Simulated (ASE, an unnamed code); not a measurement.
# Twisted Ti2CO2 MXene bilayer, 21.79° (70 atoms): cost and accuracy of settings, part 3 of 3

One fixed geometry of twisted Ti2CO2 MXene bilayer, 21.79° (70 atoms) is solved on a ladder of settings. A setting counts as converged where the r.m.s. difference of forces stays under 1 % of the r.m.s. force.

unnamed code; Kohn-Sham DFT, PBE+D4, PAW (set soft_2), plane waves.

The cell: 14 C, 28 Ti and 28 O. The main run has no spin polarisation.

So far. Step 5 (Accuracy high): Forces differ from the reference by 0.02 meV/Å r.m.s., 0.011 % of their size, well within a tolerance of 1 %. Step 6 (Γ point alone): Forces differ from the reference by 140 meV/Å r.m.s., 75 % of their size, far over a tolerance of 1 %; the energy by +17 meV/atom and the gap by +0.25 eV. The setting is coarser than the default on purpose.

### Step 9. Structure statistics

These statistics describe the geometry on which the runs were made.

Normalised to the volume that the atoms fill. Pair distribution functions g(r), in bins of 0.2 Å:

| r (Å) | total | O-O | O-Ti | O-C | Ti-Ti | Ti-C | C-C |
| --- | --- | --- | --- | --- | --- | --- | --- |
| 1.90 | 2.60 | 0.00 | 8.10 | 0.00 | 0.00 | 0.00 | 0.00 |
| 2.10 | 1.93 | 0.00 | 0.28 | 0.00 | 0.00 | 11.50 | 0.00 |
| 2.30 | 0.35 | 0.00 | 0.00 | 0.00 | 0.00 | 2.20 | 0.00 |
| 2.50 | 0.00 | 0.00 | 0.00 | 0.00 | 0.00 | 0.00 | 0.00 |
| 2.70 | 0.08 | 0.00 | 0.00 | 0.51 | 0.00 | 0.00 | 0.00 |
| 2.90 | 1.41 | 0.89 | 0.00 | 7.70 | 0.09 | 0.00 | 0.70 |
| 3.10 | 3.26 | 6.68 | 0.00 | 0.00 | 10.32 | 0.00 | 13.55 |
| 3.30 | 0.06 | 0.35 | 0.00 | 0.00 | 0.00 | 0.00 | 0.00 |
| 3.50 | 0.45 | 0.13 | 1.33 | 0.00 | 0.00 | 0.00 | 0.00 |
| 3.70 | 1.46 | 0.28 | 2.07 | 0.00 | 0.00 | 4.69 | 0.00 |
| 3.90 | 0.11 | 0.21 | 0.26 | 0.00 | 0.00 | 0.00 | 0.00 |
| 4.10 | 0.71 | 0.28 | 0.16 | 3.81 | 0.00 | 0.00 | 0.00 |
| 4.30 | 0.35 | 0.04 | 0.21 | 0.00 | 1.71 | 0.00 | 0.00 |
| 4.50 | 0.11 | 0.31 | 0.19 | 0.00 | 0.00 | 0.00 | 0.00 |
| 4.70 | 2.49 | 1.68 | 6.14 | 0.00 | 0.10 | 1.50 | 0.00 |
| 4.90 | 0.77 | 0.10 | 0.18 | 0.00 | 0.19 | 4.14 | 0.00 |
| 5.10 | 0.93 | 0.12 | 0.19 | 5.17 | 0.12 | 0.00 | 0.00 |
| 5.30 | 1.46 | 2.57 | 0.11 | 0.25 | 4.88 | 0.00 | 4.75 |
| 5.50 | 0.19 | 0.26 | 0.19 | 0.39 | 0.18 | 0.00 | 0.00 |
| 5.70 | 0.27 | 1.09 | 0.13 | 0.26 | 0.09 | 0.00 | 0.00 |
| 5.90 | 0.16 | 0.11 | 0.16 | 0.36 | 0.20 | 0.00 | 0.00 |
| 6.10 | 0.90 | 1.92 | 0.14 | 0.29 | 1.90 | 0.31 | 3.56 |
| 6.30 | 1.21 | 0.39 | 3.33 | 0.18 | 0.08 | 0.25 | 0.00 |
| 6.50 | 0.98 | 1.54 | 0.32 | 0.35 | 0.18 | 3.41 | 0.00 |
| 6.70 | 0.65 | 0.04 | 0.22 | 3.13 | 0.21 | 0.28 | 0.00 |
| 6.90 | 0.49 | 0.16 | 0.50 | 0.25 | 1.43 | 0.24 | 0.00 |
| 7.10 | 0.95 | 0.15 | 1.97 | 0.22 | 0.12 | 1.47 | 0.00 |
| 7.30 | 0.47 | 0.22 | 0.29 | 1.54 | 0.23 | 0.32 | 0.23 |

Bonds by pair of elements; cutoffs follow the first minimum of g(r), held within bounds set by covalent radii, and pairs that aren't listed don't count as bonded (cutoffs were set anew for this text, so counts can differ from the run's own analysis):

| pair A-B | cutoff (Å) | bonds | mean length (Å) | spread (Å) | shortest (Å) | B about A | A about B |
| --- | --- | --- | --- | --- | --- | --- | --- |
| O-Ti | 2.38 | 84 | 1.97 | 0.014 | 1.94 | 3 | 3 |
| Ti-C | 2.62 | 84 | 2.19 | 0.013 | 2.16 | 3 | 6 |

How many atoms have how many bonded neighbours:

| element | mean | 3 | 6 |
| --- | --- | --- | --- |
| C | 6 | 0 | 14 |
| O | 3 | 28 | 0 |
| Ti | 6 | 0 | 28 |

Counting bonds as in the table, all C atoms have 6, all O atoms have 3 and all Ti atoms have 6 bonded neighbours.

Local excerpt of 16 atoms (numbers count through the whole input) about Ti32, which bears the longest force; x, y, z are measured from there.

| atom | x | y | z | distance (Å) | bonds | Löwdin charge (e) | Fx | Fy | Fz (eV/Å) |
| --- | --- | --- | --- | --- | --- | --- | --- | --- | --- |
| Ti32 | 0.00 | 0.00 | 0.00 | 0.00 | 6 | 1.13 | -0.580 | -0.014 | -0.185 |
| O34 | 1.12 | -1.34 | 0.89 | 1.96 | 3 | -0.60 | -0.050 | 0.068 | -0.027 |
| O4 | 0.53 | 1.66 | 0.92 | 1.97 | 3 | -0.60 | 0.220 | -0.336 | -0.172 |
| O24 | -1.74 | -0.34 | 0.92 | 2.00 | 3 | -0.62 | 0.071 | -0.065 | -0.399 |
| C11 | 1.69 | 0.33 | -1.33 | 2.18 | 6 | -0.91 | -0.022 | -0.222 | 0.255 |
| C1 | -1.18 | 1.31 | -1.32 | 2.20 | 6 | -0.91 | 0.031 | 0.029 | 0.162 |
| C31 | -0.61 | -1.67 | -1.34 | 2.22 | 6 | -0.91 | 0.153 | -0.015 | 0.473 |
| Ti7 | 2.83 | -1.00 | -0.01 | 3.00 | 6 | 1.13 | 0.287 | -0.094 | -0.072 |
| Ti2 | -0.59 | 2.95 | 0.01 | 3.01 | 6 | 1.13 | -0.224 | 0.182 | -0.312 |
| Ti12 | 2.27 | 1.99 | -0.01 | 3.01 | 6 | 1.12 | 0.175 | -0.199 | -0.243 |
| Ti27 | 0.55 | -2.99 | 0.00 | 3.04 | 6 | 1.13 | 0.260 | 0.009 | -0.287 |
| Ti22 | -2.89 | 0.98 | -0.01 | 3.05 | 6 | 1.13 | 0.144 | -0.124 | 0.077 |
| Ti17 | -2.31 | -2.01 | 0.01 | 3.06 | 6 | 1.13 | -0.058 | 0.379 | -0.175 |
| Ti33 | 1.12 | -1.33 | -2.62 | 3.15 | 6 | 1.13 | -0.259 | -0.009 | 0.124 |
| Ti3 | 0.56 | 1.65 | -2.64 | 3.16 | 6 | 1.14 | -0.270 | -0.062 | 0.112 |
| Ti23 | -1.75 | -0.35 | -2.62 | 3.17 | 6 | 1.13 | 0.417 | 0.239 | 0.134 |

The column of bonds counts only the pairs O-Ti within 2.38 Å, Ti-C within 2.62 Å; other neighbours, such as metal atoms beside each other in a compound, aren't counted, and periodic images can show an atom twice.

### Step 10. What came out

```yaml
free_energy_per_atom: -1278.2637 eV/atom
r_m_s_force_component: 0.1871 eV/Å
spacing_of_highest_filled_and_lowest_empty_level: 0.2627 eV
potential_in_mid_vacuum_over_the_fermi_level: 5.642 eV
wall_time_of_the_5_dft_runs: 9.6 min
```

What this shows: Tightening the reference moves its forces by 0.49 % with cutting off the images along the normal and 0.011 % with the preset high at the same cutoff, within the tolerance. No finished run tests a higher cutoff or a denser k-mesh on its own, so convergence there is open. Of the other numerical variants, cutoff 350 eV (2.5 %) and Γ point alone (75 %) lie over 1 %.

In the run with isolated slab (cell lengthened by the program): the potential stands 5.68 eV above the Fermi level over the upper face and 5.60 eV under the lower one, a reading of the work function. The Fermi level falls in a spacing of 0.27 eV between levels, so it is uncertain by that much. In the reference run: filled and empty levels are parted by 0.263 eV on the run's k-points; the mesh holds the band edges only if they fold onto it, so the gap at this level can be narrower or closed, while semilocal functionals tend to narrow gaps against experiment. The potential stands 5.66 eV above the Fermi level over the upper face and 5.63 eV under the lower one, a reading of the work function, with no dipole correction. The Fermi level falls in a spacing of 0.26 eV between levels, so it is uncertain by that much. Counting bonds as in the table, all C atoms have 6, all O atoms have 3 and all Ti atoms have 6 bonded neighbours.

Caveats: The geometry was built by rule, was displaced at random and isn't relaxed at this level: its force components are 0.19 eV/Å r.m.s.

Wall times in the study that this comes from, which may hold more runs than are used here (Ti2CO2, 70 atoms), on shared hosts:

| program | run | level | k-mesh | cutoff | hardware | runs | wall time |
| --- | --- | --- | --- | --- | --- | --- | --- |
| ASE | building the cell | – | – | – | 1 thread of Intel Xeon at 2.80GHz (Skylake/Cascade Lake) | 1 | 0.66 s |
| unnamed code | SCF and DOS | PBE+D4 | 2×2×1 | 420 eV | 4 threads of Arm Neoverse V2 | 3 | 1.9 to 3.9 min each |
| unnamed code | SCF and DOS | PBE+D4 | 2×2×1 | 350 eV | 4 threads of Arm Neoverse V2 | 1 | 86 s |
| unnamed code | SCF and DOS (altered settings) | PBE+D4 | 1×1×1 | 420 eV | 4 threads of Arm Neoverse V2 | 1 | 25 s |

[Logs are printed without paths, hosts, clocks, repeated set-up lines and the standing remarks that a program may print on its own settings, such as how far it seeks lower states.]

[Hosts, paths, dates, database ids (printed as entryN), source tags and the programs' standing remarks are cut or masked in the printed files.]
